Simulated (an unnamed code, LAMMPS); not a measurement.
# How settings change the result for 33Li2O-67Al2O3 (mol %) with crystalline order left by the classical run (65 atoms), part 4 of 4

Aim: see how far forces, energy, pressure and gap of 33Li2O-67Al2O3 (mol %) with crystalline order left by the classical run (65 atoms) move when the settings change, and what each change costs. A setting counts as converged where the r.m.s. difference of forces stays under 1 % of the r.m.s. force.

unnamed code; Kohn-Sham DFT, PBE, PAW (set soft_2), plane waves.

The cell: 10 Li, 20 Al and 35 O. The quench rate of 50 K/ps is many orders above laboratory rates. The starting topology of bonds comes from the classical model. Sampling is at Γ alone, for a cell whose shortest periodic width is 8 Å.

So far. Step 11 (Functional PBEsol): Forces differ from the reference by 40 meV/Å r.m.s., 4.8 % of their size; the pressure by -4.6 GPa and the gap by -0.11 eV. It took 22 s and 9 cycles; the reference's time can't be set against it, since the two runs asked for unlike analyses. Step 13 (Changed: scf.lower_state_search = "off" and …): Forces differ from the reference by 127 meV/Å r.m.s., 15 % of their size.

## (15) What the reference run shows

The comparisons rest on this run, so its electronic structure is set out here.

Neighbours are counted within 2.49 Å (O-Al), 2.58 Å (O-Li).

Length of the force by element and coordination:

```tsv
element	coordination	atoms	mean length of the force (eV/Å)	spread	least	most
Al	all	20	1.59	0.743	0.420	3.43
Al	4	3	1.15	0.542	0.420	1.71
Al	6	17	1.66	0.748	0.600	3.43
Li	all	10	0.828	0.324	0.408	1.59
Li	4	1	0.700	0	0.700	0.700
Li	5	4	0.917	0.145	0.761	1.15
Li	6	5	0.782	0.425	0.408	1.59
O	all	35	1.24	0.575	0.362	2.85
O	4	12	1.32	0.445	0.618	2.15
O	5	18	1.32	0.648	0.362	2.85
O	6	5	0.759	0.242	0.419	1.03
```

Löwdin charges by element and coordination (they lack the spilled electrons, 0.040 e an atom on average):

```tsv
element	coordination	atoms	mean charge (e)	spread	least	most
Al	all	20	1.25	0.0434	1.18	1.37
Al	4	3	1.32	0.0496	1.25	1.37
Al	6	17	1.23	0.0255	1.18	1.28
Li	all	10	0.829	0.0148	0.806	0.857
Li	4	1	0.816	0	0.816	0.816
Li	5	4	0.831	0.0162	0.806	0.850
Li	6	5	0.83	0.0137	0.820	0.857
O	all	35	-0.874	0.0483	-1.01	-0.801
O	4	12	-0.861	0.0393	-0.935	-0.801
O	5	18	-0.882	0.0541	-1.01	-0.806
O	6	5	-0.874	0.038	-0.924	-0.810
```

States in the cell by windows of 1 eV, zero at the Fermi level; the larger projections on atomic orbitals stand beside the total:

```tsv
from (eV)	to (eV)	total	O p	Al p
-10	-9	0.9	0.6	0.0
-9	-8	19.0	14.1	1.3
-8	-7	27.3	20.9	3.4
-7	-6	28.9	23.1	3.6
-6	-5	27.1	23.0	2.5
-5	-4	41.3	38.2	1.7
-4	-3	43.3	41.4	0.8
-3	-2	22.2	21.6	0.2
-2	2	0.0	0.0	0.0
2	3	2.0	0.1	0.1
3	4	2.0	0.1	0.2
4	5	3.9	0.5	1.3
```

The curve was stored every 0.10 eV, coarse against its broadening of 0.08 eV, so these counts are rough.

Between -26 and -10 eV lie 70 more states.

The stored curve holds about 280 of the 300 electrons; the rest, give or take the few that broadening carries across the Fermi level, lie in deeper levels below its range.

The levels nearest the highest filled one (over half full), pooled over k-points and spins:

```tsv
level less the highest filled one (eV)	occupation
-0.533	2
-0.504	2
-0.371	2
-0.298	2
-0.099	2
0	2
4.28	0
5.45	0
6.99	0
7.05	0
7.33	0
7.47	0
```

Electrostatic potential energy in the bc plane at fractional x = 0.088, with atoms of Li and Al and O within 0.2 Å of it. With pseudopotentials it is smooth inside the atoms' cores, unlike the true potential.

Ten even steps from '0' (-38 eV) to '9' (12 eV), each cell a mean:
```
25766753488888536765673
87666678998889988666668
87677579998778997578668
87677579997557998667668
56656677897557987765677
02677731388778721488882
01688710179999500289972
24777731389999721488985
87666777899999986666788
86677689999999997666578
86687579999999996687578
87666689999999997677578
35666776799999756665685
02788831268897202777871
02788820058897202899971
35777842378899536999995
87655688899999999877899
86677579999999999644689
86677579999999999633689
87565689999999999755799
56766764688888657988886
03788720168886103899961
02788710168886102888850
```
Columns run along b (8.3 Å; values clipped at the 3rd and 97th percentile), rows up along c (8.3 Å). Atoms in or near the plane, at fractional coordinates: Li at (0.81, 0.19), Al at (0.81, 0.52), Al at (0.83, 0.88), Al at (0.15, 0.20), Al at (0.16, 0.86), Al at (0.15, 0.54), O at (0.00, 0.02), O at (0.33, 0.36), O at (0.65, 0.03), O at (0.69, 0.71), O at (0.66, 0.37), O at (0.01, 0.72), O at (0.01, 0.38), O at (0.32, 0.03) and more.

Valence density in the bc plane at fractional x = 0.088, with atoms of Li and Al and O within 0.2 Å of it. It is the smooth field of the valence electrons, not physical close to the nuclei.

Values in e/Å³, 12 rows by 16 columns, each cell a mean:
```
1.9 0.7 0.2 0.4 1.2 1.8 0.6 0.2 0.2 0.6 1.6 1.1 0.3 0.1 0.4 1.4
0.3 0.2 0.1 0.1 0.2 0.2 0.1 0.2 0.6 0.2 0.2 0.3 0.1 0.1 0.1 0.3
2.9 1.3 0.3 0.4 1.4 2.0 0.6 0.4 1.2 0.4 1.3 2.1 0.9 0.2 0.4 1.5
5.4 2.1 0.4 0.7 3.9 5.9 1.6 0.2 0.1 0.5 3.5 5.6 1.8 0.3 0.4 2.7
0.8 0.5 0.2 0.3 1.0 1.2 0.4 0.1 0.0 0.2 0.7 1.2 0.6 0.2 0.2 0.5
0.3 0.2 0.1 0.1 0.2 0.2 0.1 0.0 0.0 0.1 0.2 0.2 0.1 0.1 0.1 0.2
2.5 1.0 0.2 0.3 1.0 1.7 0.7 0.2 0.1 0.7 2.0 1.4 0.4 0.1 0.4 1.5
5.7 1.8 0.3 0.5 3.1 6.1 2.3 0.3 0.3 1.5 5.3 3.3 0.6 0.2 0.5 3.4
1.0 0.5 0.2 0.3 0.9 1.5 0.6 0.2 0.1 0.4 1.0 0.7 0.3 0.4 0.2 0.6
0.2 0.1 0.1 0.1 0.2 0.2 0.1 0.1 0.0 0.1 0.1 0.1 2.1 4.0 0.3 0.1
1.4 0.6 0.2 0.3 1.0 1.4 0.5 0.1 0.1 0.6 1.4 0.8 0.4 0.4 0.3 0.9
5.7 1.6 0.3 0.6 3.6 6.0 1.9 0.3 0.3 1.9 5.6 3.2 0.5 0.2 0.7 4.0
```
Columns run along b (8.3 Å), rows up along c (8.3 Å). Atoms in or near the plane, at fractional coordinates: Li at (0.81, 0.19), Al at (0.81, 0.52), Al at (0.83, 0.88), Al at (0.15, 0.20), Al at (0.16, 0.86), Al at (0.15, 0.54), O at (0.00, 0.02), O at (0.33, 0.36), O at (0.65, 0.03), O at (0.69, 0.71), O at (0.66, 0.37), O at (0.01, 0.72), O at (0.01, 0.38), O at (0.32, 0.03) and more.

Mean Löwdin charges: Al +1.25, Li +0.83, O -0.87 e (they miss 0.87 % of the electrons, so they add up to more than the cell's charge).

## (16) Local order

These statistics describe the geometry on which the runs were made.

Density 3.43 g/cm³, 8.715 Å³ an atom.

Pair distribution functions g(r), in bins of 0.2 Å:

```tsv
r (Å)	total	O-O	O-Al	O-Li	Al-Al	Al-Li	Li-Li
1.60	0.04	0.00	0.12	0.00	0.00	0.00	0.00
1.80	2.06	0.00	5.28	1.70	0.00	0.00	1.28
2.00	2.08	0.00	4.04	4.47	0.00	0.00	0.00
2.20	0.43	0.00	0.48	1.48	0.00	0.25	0.00
2.40	0.28	0.24	0.17	0.69	0.00	0.20	0.77
2.60	1.05	2.79	0.00	0.00	0.16	1.95	1.92
2.80	1.98	4.14	0.00	0.00	4.00	3.92	1.17
3.00	1.08	1.94	0.04	0.29	2.02	2.54	1.05
3.20	0.75	0.30	0.56	0.94	1.77	1.33	1.30
3.40	1.19	0.13	2.17	1.78	0.99	0.59	0.00
3.60	0.93	0.28	1.62	1.45	0.26	0.36	0.71
3.80	0.39	0.81	0.07	0.22	0.53	0.47	0.00
4.00	0.49	0.76	0.12	0.44	0.63	0.70	1.39
```

Bonds by pair of elements; cutoffs follow the first minimum of g(r), held within bounds set by covalent radii, and pairs that aren't listed don't count as bonded:

```tsv
pair A-B	cutoff (Å)	bonds	mean length (Å)	spread (Å)	shortest (Å)	B about A	A about B
O-Al	2.49	114	1.92	0.14	1.70	3.26	5.7
O-Li	2.58	54	2.06	0.16	1.79	1.54	5.4
```

How many atoms have how many bonded neighbours:

```tsv
element	mean	4	5	6
Al	5.7	3	0	17
Li	5.4	1	4	5
O	4.8	12	18	5
```

Oxygen atoms by the number of network formers (Si, P, Ge, B, Al, As, Ga) bound to them:

```tsv
network formers bound to O	O atoms	per cent
0	0	0
1	0	0
2	4	11.4
3	20	57.1
4	9	25.7
5	2	5.7
```

Network units: each former by its oxygen neighbours and how many of them bridge to another former:

```tsv
former	O neighbours	bridging O	atoms
Al	4	4	3
Al	6	6	17
```

For some of the pairs, g(r) has its first main peak near 2.8 Å (O-O), 1.9 Å (O-Al), 2.0 Å (O-Li), 2.8 Å (Al-Al) and 2.8 Å (Al-Li). Counting bonds as in the table, 85 % of Al atoms have 6, 50 % of Li atoms have 6 and 51 % of O atoms have 5 bonded neighbours. 11 % of the oxygens bridge two formers (Al) and 0 % are non-bridging; 57 % join three; 26 % join four; 6 % join five. The commonest Al unit has 6 oxygens, 6 of them shared with other formers (17 of 20 atoms).

Local excerpt of 18 atoms (numbers count through the whole input) about O39, which has 6 bonded neighbours where the commonest count for O is 5; x, y, z are measured from there.

```tsv
atom	x	y	z	distance (Å)	bonds	Löwdin charge (e)	Fx	Fy	Fz (eV/Å)
O39	0.00	0.00	0.00	0.00	6	-0.89	0.56	0.06	0.72
Al14	0.10	-1.43	-1.22	1.88	6	1.20	0.90	-0.03	-0.48
Al21	0.21	1.33	-1.31	1.88	6	1.28	1.00	1.34	0.54
Al18	-0.04	1.23	1.47	1.92	6	1.18	0.72	0.95	0.28
Li5	-2.03	-0.05	0.23	2.04	6	0.82	-0.65	0.08	-0.26
Li3	-0.14	-1.55	1.40	2.10	5	0.83	-0.72	-0.24	0.87
Li9	2.14	-0.15	0.27	2.16	5	0.85	-0.08	0.55	-0.65
O54	-0.11	0.10	-2.53	2.53	5	-0.81	-0.52	-2.54	-0.47
O64	0.03	2.63	0.02	2.63	5	-0.81	-1.24	-0.88	0.52
O45	2.02	-1.51	-1.26	2.82	4	-0.87	0.57	0.72	0.87
O35	-1.92	1.56	1.37	2.83	5	-0.92	0.66	-2.38	1.43
O61	1.98	1.39	1.51	2.85	5	-0.90	-0.44	-0.65	0.86
O46	-0.13	-2.86	0.03	2.86	5	-0.87	-0.26	0.75	-0.79
O43	-2.09	-1.47	-1.31	2.87	6	-0.86	0.85	0.23	0.54
O60	-2.18	1.42	-1.31	2.91	6	-0.81	0.41	0.27	-0.19
O56	-0.02	0.05	2.93	2.93	6	-0.88	0.26	-0.78	-0.40
O38	-2.08	-1.44	1.50	2.94	5	-0.97	0.79	0.29	-1.35
O55	2.10	1.53	-1.43	2.97	4	-0.85	-0.15	-1.08	0.59
```

The column of bonds counts only the pairs O-Al within 2.49 Å, O-Li within 2.58 Å; other neighbours, such as metal atoms beside each other in a compound, aren't counted, and periodic images can show an atom twice.

## (17) What came out

* free energy per atom: -503.7347 eV/atom
* pressure: 7.281 GPa
* r.m.s. force component: 0.8297 eV/Å
* gap (highest filled to lowest empty level): 4.283 eV
* wall time of the 10 DFT runs: 26 min

**Reading.** No finished run tests a higher cutoff or a denser k-mesh on its own, so convergence there is open. Of the numerical variants, support functions high (0.091 %) and support functions low (0.099 %) stay within 1 % of the reference; cutoff 350 eV (1.6 %) lies over 1 %. Among the changes of functional, dispersion, potentials or spin set against this reference, functional HSE06 moves the forces most, by 93 meV/Å r.m.s. (11 %). At 65 atoms the fastest of the runs at a preset level, support functions low, takes roughly 16 times the time of plane waves (whose run also made extra analyses, so the like-for-like ratio is larger), in 11 SCF cycles against 9. Differences between support functions and plane waves include what basis error the plane-wave run still has. The gap changes by +1.69 eV with HSE06.

The highest filled and lowest empty levels differ by 4.28 eV (at Γ alone); a semilocal functional tends to put such gaps too low. In a disordered cell it changes from sample to sample, and tail or defect levels can set it. Counting bonds as in the table, 85 % of Al atoms have 6, 50 % of Li atoms have 6 and 51 % of O atoms have 5 bonded neighbours. 11 % of the oxygens bridge two formers (Al) and 0 % are non-bridging; 57 % join three; 26 % join four; 6 % join five.

Caveats: The force components of 0.83 eV/Å r.m.s. reflect the temperature of the frame as well as the gap between the generating potential and DFT. The stress is far from hydrostatic: its diagonal is 0.2, 10.3, 11.3 GPa, compression counted positive. The pressure of 7.3 GPa is that of one thermal frame, in which the classical model's bond lengths enter as well as the volume, without the kinetic term. Charged cells carry a uniform neutralising background, with no correction for images.

Wall times in the study that this comes from, which may hold more runs than are used here (Li2Al4O7, 65 atoms):

| program | run | level | charge | k-mesh | cutoff | hardware | wall time |
| --- | --- | --- | --- | --- | --- | --- | --- |
| unnamed code | SCF and DOS | PBE | 0 | 1×1×1 | 420 eV | 4 threads of Arm Neoverse N1, shared host | 12 s |
| unnamed code | SCF and DOS | HSE06 | 0 | 1×1×1 | 420 eV | 4 threads of Arm Neoverse N1, shared host | 2.7 min |
| unnamed code | SCF and DOS | PBE, high-accuracy support functions | 0 | 1×1×1 | 631 eV | 4 threads of Arm Neoverse N1, shared host | 18 min |
| unnamed code | SCF and DOS | – | 0 | 1×1×1 | 420 eV | 4 threads of Arm Neoverse N1, shared host | 15 s |
| unnamed code | SCF and DOS | revPBE | 0 | 1×1×1 | 420 eV | 4 threads of Arm Neoverse N1, shared host | 8.6 s |
| unnamed code | SCF and DOS | PBE, low-accuracy support functions | 0 | 1×1×1 | 420 eV | 4 threads of Arm Neoverse N1, shared host | 3.3 min |
| unnamed code | SCF and DOS | PBE | 0 | 1×1×1 | 350 eV | 4 threads of Arm Neoverse N1, shared host | 7.7 s |
| unnamed code | SCF and DOS | PBE | 0 | 1×1×1 | 1240 eV | 4 threads of Arm Neoverse N1, shared host | 35 s |
| unnamed code | SCF and DOS | PBEsol | 0 | 1×1×1 | 420 eV | 4 threads of Arm Neoverse N1, shared host | 22 s |
| unnamed code | SCF and DOS | PBE | +1 | 1×1×1 | 420 eV | 4 threads of Arm Neoverse N1, overloaded host | 43 s |

[Logs are printed without paths, hosts, clocks, repeated set-up lines and the standing remarks that a program may print on its own settings, such as how far it seeks lower states.]

[Hosts, paths, dates, database ids (printed as entryN), source tags and the programs' standing remarks are cut or masked in the printed files.]
